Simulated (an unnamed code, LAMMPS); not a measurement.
# Glassy 64SiO2-36Na2O (mol %) (84 atoms): a short ab initio trajectory, part 2 of 2

Aim: follow glassy 64SiO2-36Na2O (mol %) (84 atoms) for a short time with forces from DFT, then look at structure and electrons in the last frame.

unnamed code; Kohn-Sham DFT, PBE, PAW (set soft_2), plane waves.

The cell: 18 Si, 20 Na and 46 O. The quench rate of 10 K/ps far exceeds what a furnace or splat quench reaches. The network of bonds at the start is that of the classical potential that made the cell. The Brillouin zone is sampled at Γ only, in a cell whose shortest periodic width is 10 Å.

So far, density (g/cm³): step 4 (distances and neighbours late in the run) 2.46.

## Step 5: Single point at the last frame

The last frame is solved once more, with the analyses that the dynamics left out.

input.yaml

```yaml
crystal:
  lattice:
    - [10.46859, 0.0, 0.0]
    - [0.0, 10.46859, 0.0]
    - [0.0, 0.0, 10.46859]
  atoms:
    - { symbol: Si, position: [0.23509, 0.20941, 0.27432] }
    - { symbol: Si, position: [0.51336, 0.46561, 0.1646] }
    - { symbol: Si, position: [0.4865, 0.38902, 0.69844] }
    - { symbol: Si, position: [0.00524, 0.63775, 0.03798] }
    - { symbol: Si, position: [0.75559, 0.53442, 0.00367] }
    - { symbol: Si, position: [0.14575, 0.18929, 0.98726] }
    - { symbol: Si, position: [0.54072, 0.16537, 0.23951] }
    - { symbol: Si, position: [0.11714, 0.56954, 0.76611] }
[... 72 atom lines left out ...]
    - { symbol: O, position: [0.00321, 0.24854, 0.98455] }
    - { symbol: O, position: [0.01568, 0.36902, 0.37688] }
    - { symbol: O, position: [0.85618, 0.15743, 0.7425] }
    - { symbol: O, position: [0.74192, 0.62532, 0.61317] }
kpoints:
  mp_grid: { grid: [1, 1, 1] }
hamiltonian:
  xc: pbe
scf:
  occupations: { method: fermi_dirac, width: 0.05 }
output:
  forces: true
  stress: true
  populations: true
  dos:
    method: { smearing: { sigma: 0.1 } }
    de: 0.1
    projected: { site_lists: { Na: [Na], O: [O], Si: [Si] } }
  eigenvalues: true
  write_density: true
  write_potential: true
  volumetric_format: npy
  elf: true
```

Started as:

```bash
$ dft run input.yaml --threads 4 --pin off --max-ram 8192MiB --backend cpu --events-out ev --progress --plain --runs-dir out
```

Wall time 14 s (4 threads of Arm Neoverse V2, shared host); peak memory 1.4 GiB; 51 s of CPU time.

The run gave:

```yaml
free_energy: -67353.8315 eV
free_energy_per_atom: -801.8313 eV/atom
scf_cycles: 9
pressure: -0.5414 GPa
r_m_s_force_component: 1.198 eV/Å
longest_force: 5.617 eV/Å
fermi_energy: 5.399 eV
spacing_of_highest_filled_and_lowest_empty_level: 2.079 eV
spilling_of_the_projection: 0.009226
```

Neighbours are counted within 2.93 Å (O-Na), 2.16 Å (O-Si), the cutoffs taken from the dynamics.

Length of the force by element and coordination:

```
element  coordination  atoms  mean length of the force (eV/Å)  spread  least   most
     Na           all     20                            0.704   0.455  0.202   1.99
     Na             3      1                            0.353       0  0.353  0.353
     Na             4      7                            0.766   0.531  0.270   1.99
     Na             5      8                            0.690   0.459  0.202   1.71
     Na             6      3                            0.735   0.329  0.326   1.13
     Na             7      1                            0.638       0  0.638  0.638
      O           all     46                             1.74   0.879  0.232   3.85
      O             2      5                             1.87    0.86  0.387   2.76
      O             3     14                             1.59   0.711  0.232   2.78
      O             4     19                             1.70   0.844  0.482   3.01
      O             5      8                             2.03    1.12  0.294   3.85
     Si           all     18                             2.79    1.34   1.29   5.62
```

Löwdin charges by element and coordination (they lack the spilled electrons, 0.058 e an atom on average):

```
element  coordination  atoms  mean charge (e)  spread   least    most
     Na           all     20            0.794  0.0097   0.777   0.810
     Na             3      1            0.794       0   0.794   0.794
     Na             4      7            0.794  0.0095   0.779   0.807
     Na             5      8            0.792  0.0076   0.780   0.803
     Na             6      3            0.803  0.0082   0.792   0.810
     Na             7      1            0.777       0   0.777   0.777
      O           all     46           -0.874  0.0852   -1.02  -0.763
      O             2      5           -0.786  0.0169  -0.805  -0.763
      O             3     14           -0.807  0.0314  -0.908  -0.779
      O             4     19           -0.899  0.0739  -0.993  -0.788
      O             5      8           -0.985  0.0171   -1.02  -0.960
     Si           all     18             1.62  0.0681    1.50    1.73
```

Density of states as counts of states in windows of 1 eV (from the Fermi level), total and the larger projections:

```
from (eV)  to (eV)  total   O p  Si p  Na s
      -14      -13    0.0   0.0   0.0   0.0
      -13      -12    1.9   1.2   0.1   0.0
      -12      -11    6.1   4.0   0.4   0.0
      -11      -10    8.9   6.1   0.9   0.0
      -10       -9   13.0   9.2   1.8   0.0
       -9       -8   14.9  11.2   2.8   0.0
       -8       -7   14.1  10.9   2.0   0.1
       -7       -6   29.8  24.5   2.5   0.3
       -6       -5   44.5  38.0   2.8   0.6
       -5       -4   44.9  40.6   1.7   0.7
       -4       -3   46.9  43.2   1.5   0.7
       -3       -2   35.4  33.2   0.8   0.4
       -2       -1   14.8  14.0   0.2   0.2
       -1        0    0.8   0.8   0.0   0.0
        0        1    0.4   0.0   0.0   0.2
        1        2    1.6   0.1   0.1   0.9
        2        3    8.1   1.2   1.2   3.0
        3        4   10.1   1.4   1.8   3.3
        4        5   23.5   3.2   6.8   5.3
```

Between -26 and -14 eV lie 212 more states.

The stored curve holds about 488 of the 528 electrons; the rest, give or take the few that broadening carries across the Fermi level, lie in deeper levels below its range.

The levels nearest the highest filled one (over half full), pooled over k-points and spins:

```
level less the highest filled one (eV)  occupation
                                -0.792           2
                                -0.703           2
                                -0.591           2
                                -0.473           2
                                -0.332           2
                                     0           2
                                  2.08           0
                                  3.69           0
                                  3.76           0
                                  3.84           0
                                  3.91           0
                                  4.09           0
```

Electrostatic potential energy in the ac plane at fractional y = 0.155, with atoms of Si and Na and O within 0.2 Å of it. With pseudopotentials it is smooth inside the atoms' cores, unlike the true potential.

Values in eV, 13 rows by 16 columns, each cell a mean:
```
  4 -14 -33 -12   6   8   8   6   1  -8   2   1 -21  -7   6   7
  8   5   3   1   8   9   8   6   2  -7   2   4   1   2   6   8
  9   9   9   9   8   5   5   6   7   7   7   6   3 -15  -7   8
  8   9   8   7   1 -24 -15   4   8   8   7   7   4 -32 -23   5
  5   8   8   6  -1 -28 -19   4   7   1 -15   0   6  -2 -17  -8
  4   7   7   6   5   3   4   6   6   0 -16   0   6  -2 -18  -9
  6   5   1   4   8   7   7   7   8   7   7   8   8 -13 -21   4
  7   2 -33 -24   6   8   8   8   8  -9  -2   9   9   3   1   7
  8   6 -10 -17  -7  -2  -6   3  -4 -12   0   9   8   7   7   8
  8   7  -1 -26 -21 -26 -37 -17 -39 -32   1   8   8   8   8   8
  8   2 -27 -16   1   3   0  -4 -25 -18   4   8   8   7   7   8
  7   0 -27 -11   6   7   7   7   6   7   9   9   7   4   3   6
  4 -13 -31 -11   5   7   7   8   8   7   8   1 -29 -13   2   5
```
Columns run along a (10.5 Å; values clipped at the 3rd and 97th percentile), rows up along c (10.5 Å). Atoms in or near the plane, at fractional coordinates: Si at (0.54, 0.24), Na at (0.36, 0.68), O at (0.16, 0.15), O at (0.38, 0.27), O at (0.78, 0.00), O at (0.17, 0.40), O at (0.86, 0.74).

Valence density in the ac plane at fractional y = 0.155, with atoms of Si and Na and O within 0.2 Å of it. It is the smooth field of the valence electrons, not physical close to the nuclei.

Ten steps, logarithmic in the rise over the least value, from '_' (0 e/Å³) to '@' (16 e/Å³), each cell a mean:
```
::::::::::----::..____________..::::....::++####++::....::
......::--====--..____________::++++--....--====--..____..
____..::--====--..____________..====::..__..::::....______
______..::::::::..______________......______..::::::..____
__________....______________________________..--++++--..__
__________________..::..__________________..::++####**--..
________________::**%%**::__________________::++####**--..
________________--%%@@%%==________..::::..__..--++++==::..
....____________::**%%**::________--****--..__..::::::::..
......____________..::..__________--####==..__....::::::..
....______________________________..--==::____..--==--::..
______........______________________..______..::++**++--..
____..::====--..________________..::::..____..--++**++--..
____::==####++--..____________..--====--..____::--====::..
____::++####**--........____..::==****==::______..::....__
____..--++++==--::::----::....::==++++--..________________
______..::--::::--==**##++--::::------::..________________
______..::::::::--++##%%**==::....::::..________......____
____..::====--::::==****++--::....::..________....::....__
____::++####++::....::::::::::::--::..__________..::....__
__..--**####++::..________..::------::..________......____
__..::==****==::____________..::--::..____..::::::....____
....::::----::..______________........__..--++++==::......
::::::....::::..________________..____..--**####++--....::
```
Columns run along a (10.5 Å), rows up along c (10.5 Å). Atoms in or near the plane, at fractional coordinates: Si at (0.54, 0.24), Na at (0.36, 0.68), O at (0.16, 0.15), O at (0.38, 0.27), O at (0.78, 0.00), O at (0.17, 0.40), O at (0.86, 0.74).

Mean Löwdin charges: Na +0.79, O -0.87, Si +1.62 e (they miss 0.92 % of the electrons, so they add up to more than the cell's charge). The largest share in the top eV of filled states is O p (97 % of the projected weight), and in the lowest eV of empty states Na s (55 % of the projected weight).

Local excerpt of 10 atoms (numbers count through the whole input) about Na38, which has 6 bonded neighbours where the commonest count for Na is 5; x, y, z are measured from there.

```
atom      x      y      z  distance (Å)  bonds  Löwdin charge (e)     Fx     Fy  Fz (eV/Å)
Na38   0.00   0.00   0.00          0.00      6               0.81   0.30   0.11      -1.09
 O50  -1.03  -0.13   2.06          2.31      4              -0.79   1.62   0.79       0.88
 O63  -1.41   1.94   0.56          2.47      3              -0.80  -0.29  -1.08       2.55
 O83  -0.14  -2.41  -0.55          2.47      4              -0.80   0.52  -0.83       0.87
 O40   2.04   0.79  -1.26          2.52      4              -0.99  -0.77  -0.86       0.23
 O56   1.42   2.03   1.02          2.67      3              -0.82   0.91  -0.18      -1.02
 O81   1.40  -1.45   1.98          2.83      3              -0.78  -1.80   0.29      -0.27
 Si5  -1.19   1.54   2.18          2.93      4               1.69  -2.70   1.11      -1.05
Si16  -0.06  -1.33   2.70          3.01      4               1.70  -0.44  -0.94       1.22
 O65  -2.68  -0.96  -1.18          3.09      4              -0.98  -1.47   1.44       0.23
```

The column of bonds counts only the pairs O-Na within 2.93 Å, O-Si within 2.16 Å; other neighbours, such as metal atoms beside each other in a compound, aren't counted, and periodic images can show an atom twice.

## Step 6: Other settings

This functional strengthens the gradient correction of exchange, which tends to weaken binding against PBE. Changed here: hamiltonian.xc = "rpbe", scf.occupations.method = "tetrahedron_uncorrected" and scf.occupations.width removed.

This step: Kohn-Sham DFT, RPBE, PAW (set soft_2), plane waves (unnamed code).

input.yaml, the sections that differ from step 5:

```yaml
hamiltonian:
  xc: rpbe
scf:
  occupations: { method: tetrahedron_uncorrected }
output:
  forces: true
  stress: true
  populations: intrinsic
  dos:
    method: { smearing: { sigma: 0.15 } }
    de: 0.1
    projected: { site_lists: { Na: [Na], O: [O], Si: [Si] } }
  eigenvalues: true
# crystal, kpoints: as in step 5
```

It took 13 s on 4 threads; peak memory 1.4 GiB; 50 s of CPU time.

Notices of the run: tetrahedra set aside.

Geometry and reference: those of the single point at the last frame.

The program set the tetrahedra aside and kept another filling, so they aren't tested. Forces differ from those of the single point at the last frame by 59 meV/Å r.m.s., 4.9 % of their size; the pressure by +2.9 GPa and the gap by +0.15 eV.

## Step 7: What came out

```json
{
 "mean temperature, second half": "772.9 K",
 "temperature swing, second half": "49.31 K",
 "mean pressure, second half": "1.544 GPa",
 "slope of the conserved energy against time, by least squares": "0.313 meV/atom/ps",
 "free energy per atom": "-801.8313 eV/atom",
 "pressure": "-0.5414 GPa",
 "r.m.s. force component": "1.198 eV/Å",
 "gap (highest filled to lowest empty level)": "2.079 eV",
 "wall time of the 3 DFT runs": "18 min"
}
```

Over the second half of 200 fs the temperature averages 773 K, rising from about 727 to 810 K (means over the first and last quarter of that half). The conserved energy stays within 0.21 meV/atom, peak to peak. The count of bonds goes from 160 in the first frame to 168 in the last, by one set of cutoffs: 11 pairs passed out of them and 19 came within. The run spans 0.20 ps, too short for its means to be equilibrium values. With the cutoffs above, 40 % of Na atoms have 5, 41 % of O atoms have 4 and all Si atoms have 4 bonded neighbours. 56 % of the oxygens bridge two formers (Si) and 44 % are non-bridging. Between filled and empty levels lie 2.08 eV (at Γ alone); a semilocal functional tends to put such gaps too low. In a disordered cell it changes from sample to sample, and tail or defect levels can set it.

**Limits.** The network of bonds at the start is that of the classical potential that made the cell; in DFT 11 of its 160 bonded pairs passed out of the cutoffs and 19 came within them. The stress is far from hydrostatic: its diagonal is 2.4, -1.2, -2.8 GPa, compression counted positive. The pressure of a single frame lacks the kinetic term, about 0.78 GPa here.

[Logs are printed without paths, hosts, clocks, repeated set-up lines and the standing remarks that a program may print on its own settings, such as how far it seeks lower states.]

[Hosts, paths, dates, database ids (printed as entryN), source tags and the programs' standing remarks are cut or masked in the printed files.]
